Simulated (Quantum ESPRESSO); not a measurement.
# 1T-HfS2, 1 layer, rectangular cell: a series in strain along the first axis, part 2 of 7

Aim: how the results for 1T-HfS2, 1 layer, rectangular cell change with strain along the first axis.

Quantum ESPRESSO 7.5; plane-wave DFT, PBE, GBRV ultrasoft pseudopotentials.

So far. Step 2 (Variable-cell relaxation of the reference):  The last row is no step: it is a fresh SCF in the final cell with a new plane-wave basis, +1 meV from the row before.

### 3. Relaxing the ions, -4 %

File m0.relax.in:

```
&control
  prefix = 'm0.relax'
  outdir = './out'
  pseudo_dir = './pseudo'
  nstep = 40
  forc_conv_thr = 0.0003
  calculation = 'relax'
  tstress = .true.
/
&system
  ibrav = 0
  nat = 6
  ntyp = 2
  ecutwfc = 50
  ecutrho = 250
  occupations = 'smearing'
  smearing = 'fd'
  degauss = 0.002
/
&electrons
  conv_thr = 1e-09
  mixing_beta = 0.4
  electron_maxstep = 120
  mixing_mode = 'plain'
/
&ions
/
ATOMIC_SPECIES
  S   32.0600  s_pbe_v1.4.uspp.F.UPF
  Hf  178.4900  hf_pbe_v1.uspp.F.UPF
CELL_PARAMETERS angstrom
  3.50851817184000 0.00000000000000 0.00000000000000
  0.00000000000000 6.32755467500000 0.00000000000000
  0.00000000000000 0.00000000000000 18.21215919100000
ATOMIC_POSITIONS crystal
  S   0.500000000000 0.166642535900 0.420767098700
  S   0.000000000000 0.666642506000 0.420767099700
  Hf  0.000000000000 0.000000000000 0.500000000000
  Hf  0.500000000000 0.500000000000 0.500000000000
  S   0.000000000000 0.333357493900 0.579232900300
  S   0.500000000000 0.833357464000 0.579232901300
K_POINTS automatic
  8 4 1 0 0 0
```

Command:

```
$ OMP_NUM_THREADS=1 mpirun -n 4 pw.x -nk 2 -in m0.relax.in > m0.relax.out
```

Output:

```text
[banner, memory and clock lines left out]
Program PWSCF v.7.5 starts
[citation notice left out]

[...]
Message from routine setup:
[...]
bravais-lattice index     =            0
     lattice parameter (alat)  =       6.6301  a.u.
     unit-cell volume          =    2728.4605 (a.u.)^3
     number of atoms/cell      =            6
     number of atomic types    =            2
     number of electrons       =        48.00
     number of Kohn-Sham states=           29
     kinetic-energy cutoff     =      50.0000  Ry
     charge density cutoff     =     250.0000  Ry
     scf convergence threshold =      1.0E-09
     mixing beta               =       0.4000
     number of iterations used =            8  plain     mixing
     energy convergence thresh.=      1.0E-04
     force convergence thresh. =      3.0E-04
     Exchange-correlation= SLA  PW   PBE  PBE
                           (   1   4   3   4   0   0   0)
     nstep                     =           40

[...]
PseudoPot. # 1 for S  read from file:
     ./pseudo/s_pbe_v1.4.uspp.F.UPF
     Pseudo is Ultrasoft + core correction, Zval =  6.0
     Generated by new atomic code, or converted to UPF format
     Using radial grid of  907 points,  6 beta functions with:
                l(1) =   0
                l(2) =   0
                l(3) =   1
                l(4) =   1
                l(5) =   2
                l(6) =   2
     Q(r) pseudized with  8 coefficients,  rinner =    1.300   1.300   1.300
                                                       1.300   1.300

     PseudoPot. # 2 for Hf read from file:
     ./pseudo/hf_pbe_v1.uspp.F.UPF
     Pseudo is Ultrasoft + core correction, Zval = 12.0
     Generated by new atomic code, or converted to UPF format
     Using radial grid of  921 points,  8 beta functions with:
                l(1) =   0
                l(2) =   0
                l(3) =   0
                l(4) =   1
                l(5) =   1
                l(6) =   2
                l(7) =   2
                l(8) =   3
     Q(r) pseudized with  6 coefficients,  rinner =    1.200   1.200   1.200
                                                       1.200   1.200   1.200
                                                       1.200

     atomic species   valence    mass     pseudopotential
     S                 6.00    32.06000     S ( 1.00)
     Hf               12.00   178.49000     Hf( 1.00)

      4 Sym. Ops., with inversion, found

[...]
number of k points=    15  Fermi-Dirac smearing, width (Ry)=  0.0020
[...]
Dense  grid:   182261 G-vectors     FFT dimensions: (  36,  64, 180)

     Smooth grid:   130179 G-vectors     FFT dimensions: (  30,  54, 160)

     Check: negative core charge=   -0.000006

     Initial potential from superposition of free atoms

     starting charge      43.9998, renormalised to      48.0000

     negative rho (up, down):  2.287E-01 0.000E+00
     Starting wfcs are   42 randomized atomic wfcs

     per-process dynamical memory:   109.3 Mb

     Self-consistent Calculation

     iteration #  1     ecut=    50.00 Ry     beta= 0.40
     Davidson diagonalization with overlap
     ethr =  1.00E-02,  avg # of iterations =  3.9

     negative rho (up, down):  2.217E-01 0.000E+00

     total energy              =    -414.86353709 Ry
     estimated scf accuracy    <       2.09190460 Ry

     iteration #  2     ecut=    50.00 Ry     beta= 0.40
[...]
negative rho (up, down):  2.208E-01 0.000E+00

[...]
total energy              =    -414.93468145 Ry
     estimated scf accuracy    <       0.40095872 Ry

     iteration #  3     ecut=    50.00 Ry     beta= 0.40
[...]
negative rho (up, down):  2.223E-01 0.000E+00

[...]
total energy              =    -414.99836864 Ry
     estimated scf accuracy    <       0.04332456 Ry

     iteration #  4     ecut=    50.00 Ry     beta= 0.40
[...]
negative rho (up, down):  2.243E-01 0.000E+00

[...]
total energy              =    -415.00907534 Ry
     estimated scf accuracy    <       0.01520598 Ry

     iteration #  5     ecut=    50.00 Ry     beta= 0.40
[...]
negative rho (up, down):  2.244E-01 0.000E+00

[...]
total energy              =    -415.01094367 Ry
     estimated scf accuracy    <       0.00854558 Ry

     iteration #  6     ecut=    50.00 Ry     beta= 0.40
[...]
negative rho (up, down):  2.251E-01 0.000E+00

[...]
total energy              =    -415.01319607 Ry
     estimated scf accuracy    <       0.00076917 Ry

[...]
iteration # 10     ecut=    50.00 Ry     beta= 0.40
[...]
negative rho (up, down):  2.251E-01 0.000E+00

[...]
total energy              =    -415.01330917 Ry
     estimated scf accuracy    <       0.00000031 Ry

     iteration # 11     ecut=    50.00 Ry     beta= 0.40
[...]
negative rho (up, down):  2.251E-01 0.000E+00

[...]
total energy              =    -415.01330922 Ry
     estimated scf accuracy    <       0.00000001 Ry

     iteration # 12     ecut=    50.00 Ry     beta= 0.40
[...]
negative rho (up, down):  2.251E-01 0.000E+00

[...]
total energy              =    -415.01330923 Ry
     estimated scf accuracy    <          7.5E-09 Ry

     iteration # 13     ecut=    50.00 Ry     beta= 0.40
[...]
negative rho (up, down):  2.251E-01 0.000E+00

[...]
End of self-consistent calculation

          k = 0.0000 0.0000 0.0000 ( 16293 PWs)   bands (ev):

   -63.6402 -63.6332 -32.4329 -32.3382 -32.2958 -32.2463 -32.2216 -32.2036
   -14.8503 -13.7085 -13.3726 -13.1731  -6.7684  -6.0706  -5.0162  -4.6367
    -4.3878  -4.2429  -4.1560  -3.2528  -2.8293  -2.6783  -1.9375  -1.7061
    -0.6361   0.0918   0.4231   0.9851   2.5051

          k = 0.0000 0.1386 0.0000 ( 16345 PWs)   bands (ev):

   -63.6391 -63.6342 -32.4028 -32.3322 -32.3019 -32.2530 -32.2401 -32.2099
   -14.6718 -13.7989 -13.3859 -13.3236  -6.3219  -5.8770  -5.1484  -4.9606
    -4.3824  -4.3000  -4.1225  -3.0057  -2.9629  -2.6867  -2.5263  -2.0657
    -0.5440   0.1167   0.9055   1.3514   2.3941

[...]
negative rho (up, down):  2.251E-01 0.000E+00
          total   stress  (Ry/bohr**3)                   (kbar)     P=       15.03
   0.00018242   0.00000000   0.00000000           26.83        0.00        0.00
   0.00000000   0.00005346  -0.00002606            0.00        7.86       -3.83
   0.00000000  -0.00002606   0.00007054            0.00       -3.83       10.38

     BFGS Geometry Optimization
     Energy error            =      1.3E-03 Ry
     Gradient error          =      1.7E-02 Ry/Bohr

     number of scf cycles    =   1
     number of bfgs steps    =   0

     energy             new  =    -415.0133092333 Ry

     new trust radius        =       0.0180592906 bohr
     new conv_thr            =       0.0000000010 Ry

ATOMIC_POSITIONS (crystal)
S                0.5000000000        0.1671862010        0.4202775471
S                0.0000000000        0.6671861793        0.4202775415
Hf               0.0000000000        0.0000000000        0.5000000000
Hf               0.5000000000        0.5000000000        0.5000000000
S                0.0000000000        0.3328138206        0.5797224585
S                0.5000000000        0.8328137989        0.5797224529

[...]
NEW-OLD atomic charge density approx. for the potential

     Check: negative core charge=   -0.000006

     negative rho (up, down):  2.252E-01 0.000E+00

     per-process dynamical memory:   130.9 Mb

[...]
!    total energy              =    -415.01444136 Ry
[...]
Total force =     0.026609     Total SCF correction =     0.000039
[...]
number of bfgs steps    =   1
[...]
energy             new  =    -415.0144413571 Ry
[...]
new trust radius        =       0.0198652197 bohr
[...]
!    total energy              =    -415.01529472 Ry
[...]
Total force =     0.016410     Total SCF correction =     0.000010
[...]
number of bfgs steps    =   2
[...]
energy             new  =    -415.0152947226 Ry
[...]
new trust radius        =       0.0297978295 bohr
[...]
!    total energy              =    -415.01582771 Ry
[...]
Total force =     0.002797     Total SCF correction =     0.000010
[...]
number of bfgs steps    =   3
[...]
energy             new  =    -415.0158277101 Ry
[...]
new trust radius        =       0.0035010005 bohr
[...]
!    total energy              =    -415.01583852 Ry
[...]
Total force =     0.002152     Total SCF correction =     0.000008
[...]
number of bfgs steps    =   4
[...]
energy             new  =    -415.0158385241 Ry
[...]
new trust radius        =       0.0026909343 bohr
[...]
!    total energy              =    -415.01584562 Ry
[...]
Total force =     0.001681     Total SCF correction =     0.000003
[...]
number of bfgs steps    =   5
[...]
energy             new  =    -415.0158456186 Ry
[...]
new trust radius        =       0.0029600277 bohr
[...]
!    total energy              =    -415.01585149 Ry
[...]
Total force =     0.000924     Total SCF correction =     0.000001
[...]
number of bfgs steps    =   6
[...]
energy             new  =    -415.0158514866 Ry
[...]
new trust radius        =       0.0018763730 bohr
[...]
Self-consistent Calculation

     iteration #  1     ecut=    50.00 Ry     beta= 0.40
     Davidson diagonalization with overlap
     ethr =  1.00E-06,  avg # of iterations =  2.0

     Threshold (ethr) on eigenvalues was too large:
     Diagonalizing with lowered threshold

     Davidson diagonalization with overlap
     ethr =  1.29E-09,  avg # of iterations =  5.3

     negative rho (up, down):  2.253E-01 0.000E+00

     total energy              =    -415.01585303 Ry
     estimated scf accuracy    <       0.00000102 Ry

[...]
iteration #  9     ecut=    50.00 Ry     beta= 0.40
[...]
negative rho (up, down):  2.253E-01 0.000E+00

[...]
End of self-consistent calculation

          k = 0.0000 0.0000 0.0000 ( 16293 PWs)   bands (ev):

   -63.7139 -63.7070 -32.4831 -32.3878 -32.3463 -32.3063 -32.2769 -32.2645
   -14.7618 -13.6371 -13.3815 -13.1508  -6.7083  -6.0590  -4.9659  -4.4988
    -4.2269  -4.2118  -4.0217  -3.3073  -2.8594  -2.6218  -1.9144  -1.6673
    -0.7377   0.0846   0.4653   0.8715   2.4287

          k = 0.0000 0.1386 0.0000 ( 16345 PWs)   bands (ev):

   -63.7129 -63.7080 -32.4537 -32.3820 -32.3522 -32.3075 -32.3002 -32.2707
   -14.5860 -13.7217 -13.3894 -13.3080  -6.2590  -5.8614  -5.0974  -4.8423
    -4.3612  -4.1258  -3.9781  -3.0676  -2.9445  -2.6338  -2.5580  -2.0248
    -0.6339   0.0871   0.9380   1.2415   2.2110

[...]
the Fermi energy is    -1.2060 ev

!    total energy              =    -415.01585325 Ry
     estimated scf accuracy    <          4.8E-13 Ry
     smearing contrib. (-TS)   =      -0.00000000 Ry
     internal energy E=F+TS    =    -415.01585325 Ry

     The total energy is F=E-TS. E is the sum of the following terms:
     one-electron contribution =   -1310.72005964 Ry
     hartree contribution      =     655.15549656 Ry
     xc contribution           =    -185.33845029 Ry
     ewald contribution        =     425.88716012 Ry

     convergence has been achieved in   9 iterations

     negative rho (up, down):  2.253E-01 0.000E+00

     Forces acting on atoms (cartesian axes, Ry/au):

     atom    1 type  1   force =     0.00000000   -0.00003292    0.00011340
     atom    2 type  1   force =    -0.00000000   -0.00003270    0.00011327
     atom    3 type  2   force =     0.00000000    0.00000000    0.00000000
     atom    4 type  2   force =     0.00000000    0.00000000    0.00000000
     atom    5 type  1   force =     0.00000000    0.00003270   -0.00011327
     atom    6 type  1   force =     0.00000000    0.00003292   -0.00011340

     Total force =     0.000236     Total SCF correction =     0.000002

     Computing stress (Cartesian axis) and pressure

     negative rho (up, down):  2.253E-01 0.000E+00
          total   stress  (Ry/bohr**3)                   (kbar)     P=        7.83
   0.00013480   0.00000000   0.00000000           19.83        0.00        0.00
   0.00000000   0.00002236   0.00000005            0.00        3.29        0.01
   0.00000000   0.00000005   0.00000258            0.00        0.01        0.38

     Energy error            =      1.8E-06 Ry
     Gradient error          =      1.1E-04 Ry/Bohr

     bfgs converged in   8 scf cycles and   7 bfgs steps
     (criteria: energy <  1.0E-04 Ry, force <  3.0E-04 Ry/Bohr)

     End of BFGS Geometry Optimization

     Final energy             =    -415.0158532463 Ry

     File ./out/m0.relax.bfgs deleted, as requested
Begin final coordinates

ATOMIC_POSITIONS (crystal)
S                0.5000000000        0.1696792609        0.4189373206
S                0.0000000000        0.6696791942        0.4189373326
Hf               0.0000000000        0.0000000000        0.5000000000
Hf               0.5000000000        0.5000000000        0.5000000000
S                0.0000000000        0.3303208057        0.5810626674
S                0.5000000000        0.8303207390        0.5810626794
End final coordinates

[...]
```

Wall time 8.2 min (4 MPI ranks of Arm Neoverse V1, shared host); peak memory 1.7 GiB.

Step by step:

```csv
step,energy less that of the first step (eV),largest force (eV/Å)
1,0.0000,0.4643
2,-0.0154,0.3421
3,-0.0270,0.2110
4,-0.0343,0.0360
5,-0.0344,0.0277
6,-0.0345,0.0216
7,-0.0346,0.0119
8,-0.0346,0.0030
```

The atoms that moved most (Å):

```csv
atom,dx,dy,dz,length
S1,0.000,0.019,-0.033,0.038
S6,0.000,-0.019,0.033,0.038
S5,0.000,-0.019,0.033,0.038
S2,0.000,0.019,-0.033,0.038
```

The relaxation lowers the energy by 6 meV an atom.

Read from the output:

| Item | Value |
| --- | --- |
| free energy | -5646.5783 eV |
| Fermi energy | -1.206 eV |

(Part 2 of 7 ends here.)

[Logs are printed without paths, hosts, clocks, repeated set-up lines and the standing remarks that a program may print on its own settings, such as how far it seeks lower states.]

[Hosts, paths, dates, database ids (printed as entryN), source tags and the programs' standing remarks are cut or masked in the printed files.]

[Maps of the electrostatic potential energy from the unnamed code leave out the sawtooth potential of an applied field or a dipole correction, so their vacuum need not be flat; planar profiles and work functions include it.]
